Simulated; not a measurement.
# Ag(100) / 5 layers LiF / Ag(100) under bias, part 2 of 2

Aim: the current through Ag(100) / 5 layers LiF / Ag(100) against voltage, with the density solved under bias.

unnamed code; plane-wave DFT, PBE+D3(BJ), PAW files; relaxation of a short slab with its lowest layers held; PAW set soft_1 (the session's first sound run).

So far. Step 2 (Relaxing the junction's middle): The largest force component on a free atom ends at 0.012 eV/Å, under the tolerance of 0.03, after 6 steps.

### 3. Current against voltage

Bulk layers are now laid under and over the relaxed middle, so that the leads repeat exactly. The density is solved on a 7×7 mesh with one point along the slab's normal, since vacuum closes the cell; the transmission takes a finer 20×20 mesh, because tunnelling weighs small parts of the zone. The current is taken at 300 K, and the energy step of 0.036 eV resolves that Fermi function; the density is filled with the wider smearing of 0.1 eV, which the coarser mesh needs. The outer part of each lead acts as a reservoir.

This step: plane-wave DFT, PBE, PAW files; density and current solved under bias between two reservoirs (Landauer), middle relaxed in a short slab, bulk layers laid on; PAW set soft_1.

System of this step: Ag(100) / 5 layers LiF / Ag(100). The cell holds 35 atoms: 25 Ag, 5 F and 5 Li. Its edges and angles: a = 2.889 Å, b = 2.889 Å, c = 74.288 Å, α = 90.0°, β = 90.0°, γ = 90.0°. It derives from LiF and Ag. Regions: left lead, 13 atoms (13 Ag); barrier, 10 atoms (5 F and 5 Li); right lead, 12 atoms (12 Ag). Vacuum lies along c.

input.yaml

```yaml
crystal:
  lattice:
    - [2.8893797293, 0.0, 0.0]
    - [0.0, 2.8893797293, 0.0]
    - [0.0, 0.0, 74.2884729873]
  atoms:
    - { symbol: Ag, position: [0.0, 0.0, 0.09422727] }
    - { symbol: Ag, position: [0.5, 0.5, 0.1217295179] }
    - { symbol: Ag, position: [0.0, 0.0, 0.1492317658] }
    - { symbol: Ag, position: [0.5, 0.5, 0.1767340137] }
    - { symbol: Ag, position: [0.0, 0.0, 0.2042362616] }
    - { symbol: Ag, position: [0.5, 0.5, 0.2317385095] }
    - { symbol: Ag, position: [0.0, 0.0, 0.2592407574] }
    - { symbol: Ag, position: [0.5, 0.5, 0.2867430053] }
    - { symbol: Ag, position: [0.0, 0.0, 0.3142452531] }
    - { symbol: Ag, position: [0.5, 0.5, 0.341747501] }
    - { symbol: Ag, position: [0.0, 0.0, 0.3692497489] }
    - { symbol: Ag, position: [0.5, 0.5, 0.3968960325] }
    - { symbol: Ag, position: [0.0, 0.0, 0.4241120317] }
    - { symbol: F, position: [0.0, 0.0, 0.4605511687] }
    - { symbol: Li, position: [0.5, 0.5, 0.4606629876] }
    - { symbol: F, position: [0.5, 0.5, 0.48720647] }
    - { symbol: Li, position: [0.0, 0.0, 0.4872092867] }
    - { symbol: F, position: [0.0, 0.0, 0.5138393515] }
    - { symbol: Li, position: [0.5, 0.5, 0.5138238336] }
    - { symbol: F, position: [0.5, 0.5, 0.540452419] }
    - { symbol: Li, position: [0.0, 0.0, 0.5404286359] }
    - { symbol: F, position: [0.0, 0.0, 0.5670792212] }
    - { symbol: Li, position: [0.5, 0.5, 0.566947085] }
    - { symbol: Ag, position: [0.0, 0.0, 0.6035307338] }
    - { symbol: Ag, position: [0.5, 0.5, 0.6307502511] }
    - { symbol: Ag, position: [0.0, 0.0, 0.658252499] }
    - { symbol: Ag, position: [0.5, 0.5, 0.6857547469] }
    - { symbol: Ag, position: [0.0, 0.0, 0.7132569947] }
    - { symbol: Ag, position: [0.5, 0.5, 0.7407592426] }
    - { symbol: Ag, position: [0.0, 0.0, 0.7682614905] }
    - { symbol: Ag, position: [0.5, 0.5, 0.7957637384] }
    - { symbol: Ag, position: [0.0, 0.0, 0.8232659863] }
    - { symbol: Ag, position: [0.5, 0.5, 0.8507682342] }
    - { symbol: Ag, position: [0.0, 0.0, 0.8782704821] }
    - { symbol: Ag, position: [0.5, 0.5, 0.90577273] }
kpoints:
  mp_grid: { grid: [7, 7, 1] }
hamiltonian:
  xc: pbe
  pseudopotentials: { kind: paw, paw: { folder: soft_1 } }
scf:
  occupations: { method: fermi_dirac, width: 0.1 }
  max_iter: 80
output:
  current_voltage:
    leads: [[4, 6], [29, 31]]
    bias: [0.25, 0.5, 1.0]
    kmesh: [20, 20]
    de: 0.036
    electrode_ends: [12, 23]
  write_potential: true
  write_density: true
  volumetric_format: npy
  elf: true
```

Command:

```
> dft run input.yaml --threads 4 --pin off --max-ram 15360MiB --backend cpu --events-out ev --progress --plain --runs-dir out
```

Numbers of over 12 decimals in the logs are rounded to 6 here.

Log:

```text
[...]
Crystal: 35 atoms, lattice volume = 620.198 Å³
Basis set: ecut = 420 eV, 12045 PW (Γ)
Bands: 315, of which v1, the nominal top of the filled ones, is band 263 counted from 1 (262 counted from 0)
Symmetry: 8 space group operations
[...]
k-points: 10 of 49
[...]
SCF iter   1: F=—  HF=-194854.696055 eV  |F-HF|=—  |Δ(HF+E_count)|=         —  Δρ=7.28e-2  dr2=1.09e2  ethr=3.10e-3  ⟨swp⟩=6.0  Hψ=10878  notcnv=0  defer=133
[...]
SCF iter  12: F=-194844.438652 eV  HF=-194844.438652 eV  |F-HF|=1.54e-9  |Δ(HF+E_count)|=   3.31e-8  Δρ=1.86e-6  dr2=2.46e-8  ethr=1.90e-11  ⟨swp⟩=13.9  Hψ=14477  notcnv=0
SCF 1 converged in 12 iterations: F = -194844.438652 eV  dr2 = 2.46e-8
[...]
bias +0 V, iteration  1: dr2 7.07e-2 eV, mean Fermi level 11.8565 eV
bias +0 V, iteration  2: dr2 6.43e-3 eV, mean Fermi level 11.8521 eV
bias +0 V, iteration  3: dr2 4.05e-4 eV, mean Fermi level 11.8539 eV
bias +0 V, iteration  4: dr2 2.92e-5 eV, mean Fermi level 11.8538 eV
bias +0 V, iteration  5: dr2 3.74e-6 eV, mean Fermi level 11.8540 eV
bias +0 V, iteration  6: dr2 4.16e-7 eV, mean Fermi level 11.8540 eV
bias +0 V, iteration  7: dr2 1.98e-8 eV, mean Fermi level 11.8541 eV
bias +0.25 V, iteration  1: dr2 1.17e1 eV, mean Fermi level 11.8531 eV
bias +0.25 V, iteration  2: dr2 1.92e0 eV, mean Fermi level 11.8513 eV
bias +0.25 V, iteration  3: dr2 2.00e-2 eV, mean Fermi level 11.8505 eV
bias +0.25 V, iteration  4: dr2 2.86e-4 eV, mean Fermi level 11.8505 eV
bias +0.25 V, iteration  5: dr2 2.44e-5 eV, mean Fermi level 11.8504 eV
bias +0.25 V, iteration  6: dr2 2.95e-6 eV, mean Fermi level 11.8506 eV
bias +0.25 V, iteration  7: dr2 3.85e-7 eV, mean Fermi level 11.8505 eV
bias +0.25 V, iteration  8: dr2 2.89e-8 eV, mean Fermi level 11.8505 eV
bias +0.5 V, iteration  1: dr2 2.76e-6 eV, mean Fermi level 11.8470 eV
bias +0.5 V, iteration  2: dr2 1.10e-7 eV, mean Fermi level 11.8469 eV
bias +0.5 V, iteration  3: dr2 4.22e-8 eV, mean Fermi level 11.8469 eV
bias +1 V, iteration  1: dr2 9.11e-6 eV, mean Fermi level 11.8397 eV
bias +1 V, iteration  2: dr2 8.31e-7 eV, mean Fermi level 11.8398 eV
bias +1 V, iteration  3: dr2 2.98e-7 eV, mean Fermi level 11.8399 eV
bias +1 V, iteration  4: dr2 5.90e-8 eV, mean Fermi level 11.8399 eV
transmission: 318 of 3102 steps passed
transmission: 623 of 3102 steps passed
[...]
transmission: 3102 of 3102 steps passed
[...]
SCF converged after 12 iterations
Free energy (F): -194844.438652 eV
[...]
Internal energy: -194844.264558 eV  (E = F + TS)
E sigma→0 (E₀):  -194844.351605 eV
Entropy (-TS):   -0.174094 eV (-4.974 meV/atom)
Fermi energy:    11.850978 eV
[...]
--- Band table (eV; the first three rows and the last of 10) ---
  k-point 0: bands = [... 259 lower, 8.9873, 8.9873, 9.0275, 9.0275, 9.0493, 9.0493, 9.2421, 9.5194, ... 48 higher]
  k-point 1: bands = [... 259 lower, 8.9684, 8.9905, 8.9951, 9.0180, 9.2871, 9.5590, 10.0472, 10.3286, ... 48 higher]
  k-point 2: bands = [... 259 lower, 8.9429, 9.1306, 9.4767, 9.8538, 10.3172, 10.6889, 11.2707, 11.6094, ... 48 higher]
  k-point 9: bands = [... 259 lower, 14.0897, 14.4064, 14.4084, 14.4976, 14.6850, 14.9306, 15.0846, 15.0895, ... 48 higher]
--- Current–voltage curve ---
  leads      : [4, 6] from 7.00 to 27.43 and [29, 31] from 46.86 to 67.29 Å, reservoirs outside 20.00 and 54.29
  electrodes : end at 31.51 and 44.84 Å
  density    : 356 bands, filled at a thermal energy of 1.000e-1 eV; current at 300 K
  bias (V)   current (A)   every other point   every other energy   edges, levels   drop (V)   electrons moved   misfit (meV)   iterations
        +0      0.0000e0            0.0000e0             0.0000e0        0.0000e0     +0.000            0.00e0           68.4   7
     +0.25    1.6914e-12          1.7864e-12           1.6919e-12      5.1261e-16     +0.249           1.05e-3           67.7   8
      +0.5    3.3653e-12          3.4932e-12           3.3652e-12      1.7335e-16     +0.497           2.11e-3           67.0   3
        +1    6.7808e-12          7.0460e-12           6.7817e-12      2.5336e-16     +0.995           4.22e-3           65.8   4
  At 0 V the conductance is 6.8448e-12 S, 8.1989e7 S/m².
```

The job ended after 16 min (4 threads of Arm Neoverse V1, shared host; peak memory 5.4 GiB; 62 min of CPU time).

Reading the cycles: dr2 is the Hartree energy of the density residual (eV), the measure of convergence; HF is the Harris–Foulkes estimate of the energy, which meets the free energy F at convergence.

This run has no spin polarisation although its electron count is odd.

Numbers from this step:

```yaml
free_energy: -194844.4387 eV
energy_at_zero_smearing: -194844.3516 eV
fermi_energy: 11.85 eV
conductance_at_0_v: 81988730 S/m²
conductance_at_0_v_per_cell: 8.83e-8 G₀
current_at_0p25_v: 1.69e-12 A
voltage_drop_at_0p25_v: 0.2486 V
current_at_0p5_v: 3.37e-12 A
voltage_drop_at_0p5_v: 0.4972 V
current_at_1_v: 6.78e-12 A
voltage_drop_at_1_v: 0.9946 V
cell_area: 8.349 Å²
i_v_at_the_lowest_positive_bias_per_cell: 8.73e-8 G₀
```

Cell area 8.349 Å². The current through one cell, I by bias:

```tsv
bias (V)	current through one cell, I (pA)
0.000	0
0.250	1.69
0.500	3.37
1.000	6.78
```

Curves for up to five of the biases; the window between the two Fermi levels is ±V/2. Table of transmission per spin, zone mean by energy, zero at the mean Fermi level; read off at these points:

```tsv
energy (eV)	0 V	0.25 V	0.5 V	1 V
-0.792	-	-	-	9.6e-8
-0.684	-	-	-	9.3e-8
-0.576	-	-	-	8.4e-8
-0.468	-	-	8.7e-8	8.8e-8
-0.324	-	8.6e-8	8.6e-8	8.5e-8
-0.216	8.7e-8	8.6e-8	8.5e-8	8.6e-8
-0.108	8.9e-8	8.7e-8	8.6e-8	8.7e-8
0.000	8.9e-8	8.6e-8	8.7e-8	8.5e-8
0.036	8.9e-8	8.6e-8	8.7e-8	8.6e-8
0.108	8.8e-8	8.8e-8	8.9e-8	8.7e-8
0.216	9.0e-8	9.0e-8	8.9e-8	8.9e-8
0.324	-	9.2e-8	9.1e-8	9.1e-8
0.468	-	-	9.4e-8	9.3e-8
0.576	-	-	-	9.7e-8
0.684	-	-	-	1.0e-7
0.792	-	-	-	1.1e-7
```

The open channels of the leads at 0 V, zone mean by energy, zero at the Fermi level:

```tsv
energy (eV)	channels left	channels right
-0.288	0.892	0.892
-0.252	0.892	0.892
-0.216	0.892	0.892
-0.180	0.912	0.912
-0.144	0.912	0.912
-0.108	0.932	0.932
-0.072	0.932	0.932
-0.036	0.932	0.932
0.000	0.932	0.932
0.036	0.932	0.932
0.072	0.932	0.932
0.108	0.932	0.932
0.144	0.932	0.932
0.180	0.932	0.932
0.216	0.932	0.932
0.252	0.932	0.932
0.288	0.932	0.932
```

Hartree potential energy less that at 0 V, planar mean against z:

```tsv
z (Å)	0.25 V (eV)	0.5 V (eV)	1 V (eV)
0.0	-0.00291	-0.00534	-0.0129
2.5	0.0544	0.109	0.218
5.0	0.109	0.217	0.435
7.5	0.121	0.242	0.483
10.0	0.121	0.242	0.484
12.5	0.121	0.242	0.485
15.0	0.121	0.243	0.486
17.5	0.121	0.242	0.484
20.0	0.121	0.242	0.484
22.5	0.122	0.243	0.486
25.0	0.121	0.243	0.485
27.5	0.121	0.243	0.486
30.0	0.120	0.241	0.482
32.5	0.118	0.235	0.471
35.0	0.0696	0.139	0.279
37.5	0.0106	0.0210	0.0424
40.0	-0.0460	-0.0922	-0.184
42.5	-0.0980	-0.196	-0.392
45.0	-0.128	-0.256	-0.511
47.5	-0.128	-0.257	-0.513
50.0	-0.128	-0.257	-0.514
52.5	-0.128	-0.256	-0.512
55.0	-0.127	-0.254	-0.508
57.5	-0.127	-0.255	-0.509
60.0	-0.129	-0.257	-0.514
62.5	-0.130	-0.259	-0.518
65.0	-0.129	-0.258	-0.515
67.5	-0.128	-0.257	-0.513
70.0	-0.101	-0.201	-0.406
72.5	-0.0440	-0.0875	-0.179
```

ELF in the ca plane at fractional y = 0.000, with atoms of Ag and F and Li within 0.2 Å of it. It is the smooth field of the valence electrons, not physical close to the nuclei.

Values in units of 1e-1, 5 rows by 16 columns, each cell a mean:
```
1.7 2.0 5.3 3.6 1.6 1.9 5.1 4.0 2.9 7.6 4.1 4.4 3.4 7.6 3.8 4.4
1.7 1.8 2.6 2.1 1.7 1.8 2.5 2.2 1.2 4.6 1.4 0.2 1.0 4.6 1.2 0.2
1.7 1.9 1.7 1.9 1.7 1.8 1.8 1.7 0.5 0.8 0.3 0.3 0.2 0.8 0.3 0.3
1.7 1.8 3.5 2.5 1.7 1.7 3.3 2.8 1.8 6.7 2.4 0.3 1.9 6.7 2.2 0.3
1.6 2.1 6.2 4.0 1.6 2.0 5.9 4.5 3.2 7.0 4.4 6.9 3.8 7.0 4.2 6.9
```
Columns run along c (16.0 Å, from fractional 0.33 to 0.55 of the cell), rows up along a (2.9 Å). Atoms in or near the plane, at fractional coordinates: Ag at (0.37, 0.00), Ag at (0.42, 0.00), F at (0.46, 0.00), Li at (0.49, 0.00), F at (0.51, 0.00), Li at (0.54, 0.00).

Valence density in the ca plane at fractional y = 0.000, with atoms of Ag and F and Li within 0.2 Å of it. It is the smooth field of the valence electrons, not physical close to the nuclei.

Values in e/Å³, 5 rows by 16 columns, each cell a mean:
```
 1  1  3  2  1  1  3  2  1 10  2  0  0  9  2  0
 0  0  0  0  0  0  0  0  0  1  0  0  0  1  0  0
 0  0  0  0  0  0  0  0  0  0  0  0  0  0  0  0
 0  0  1  0  0  0  1  0  0  2  1  0  0  2  1  0
 2  2  5  3  3  1  5  3  1 14  2  0  1 13  3  0
```
Columns run along c (16.0 Å, from fractional 0.48 to 0.69 of the cell), rows up along a (2.9 Å). Atoms in or near the plane, at fractional coordinates: Li at (0.49, 0.00), F at (0.51, 0.00), Li at (0.54, 0.00), F at (0.57, 0.00), Ag at (0.60, 0.00), Ag at (0.66, 0.00).

Electrostatic potential energy in the ca plane at fractional y = 0.000, with atoms of Ag and F and Li within 0.2 Å of it. With pseudopotentials it is smooth inside the atoms' cores, unlike the true potential.

Values in eV, 5 rows by 16 columns, each cell a mean:
```
 14  10 -11  -6  14  11 -11  -7  13 -18   8 -11   8 -18   8 -11
 13  13   2   8  13  13   3   7  15  14  14  11  13  13  14  11
 13  13  12  13  13  13  12  13  15  14  14  13  14  14  14  13
 14  12  -7   3  14  13  -5   1  14   7  13   7  13   7  13   7
 14   8  -7  -7  14  11  -7  -8  12 -25   4 -18   5 -25   5 -18
```
Columns run along c (16.0 Å, from fractional 0.33 to 0.55 of the cell; values clipped at the 3rd and 97th percentile), rows up along a (2.9 Å). Atoms in or near the plane, at fractional coordinates: Ag at (0.37, 0.00), Ag at (0.42, 0.00), F at (0.46, 0.00), Li at (0.49, 0.00), F at (0.51, 0.00), Li at (0.54, 0.00).

The biased cycles converged, and the potential of a lead differs from one period to the next by at most 68 meV, more than the few hundredths of an eV wanted.

By hand: at 1 V the transmission averages 8.8e-8 per spin between −V/2 and V/2, so I ≈ G0 T V = 7.748×10⁻⁵ S × 8.8e-8 × 1 V = 6.8e-12 A, against 6.8e-12 A from the program's sum.

### 4. Differences of the sweep

This step: plane-wave DFT, PBE, PAW files; density and current solved under bias between two reservoirs (Landauer), differences of the sweep; PAW set soft_1.

Table of dI/dV by differences by bias:

```tsv
bias (V)	dI/dV by differences (G0 a cell)
0.125	8.7e-8
0.375	8.6e-8
0.750	8.8e-8
```

### 5. Results

| Item | Value |
| --- | --- |
| conductance at 0 V | 8.2e7 S/m² |
| current density at 0.25 V | 20260000 A/m² |
| current density at 0.5 V | 40310700 A/m² |
| current density at 1 V | 81222200 A/m² |
| voltage drop at 1 V | 0.995 V |

**Reading.** The junction passes 8.1e7 A/m² at 1 V and has a conductance of 8.2e7 S/m² at 0 V. With 8.8e-8 G0 per surface cell the junction is in the tunnelling regime. 99.5 % of the bias falls between the cuts in the two leads at 1 V, the rest at the reservoirs. I/V changes by a factor of 1.0 from 0.25 to 1 V: the curve is close to ohmic. The leads' potential fails to repeat by up to 68 meV, more than the few hundredths of an eV wanted. On every other k-point the current differs by up to 5.6 % (at 0.25 V), a sign, though no proof, that the mesh serves. A semilocal functional makes the barrier's gap too small, which is expected to leave the current too high. The LiF is strained by 1.5 % in plane.

[Logs are printed without paths, hosts, clocks, repeated set-up lines and the standing remarks that a program may print on its own settings, such as how far it seeks lower states.]

[Hosts, paths, dates, database ids (printed as entryN), source tags and the programs' standing remarks are cut or masked in the printed files.]
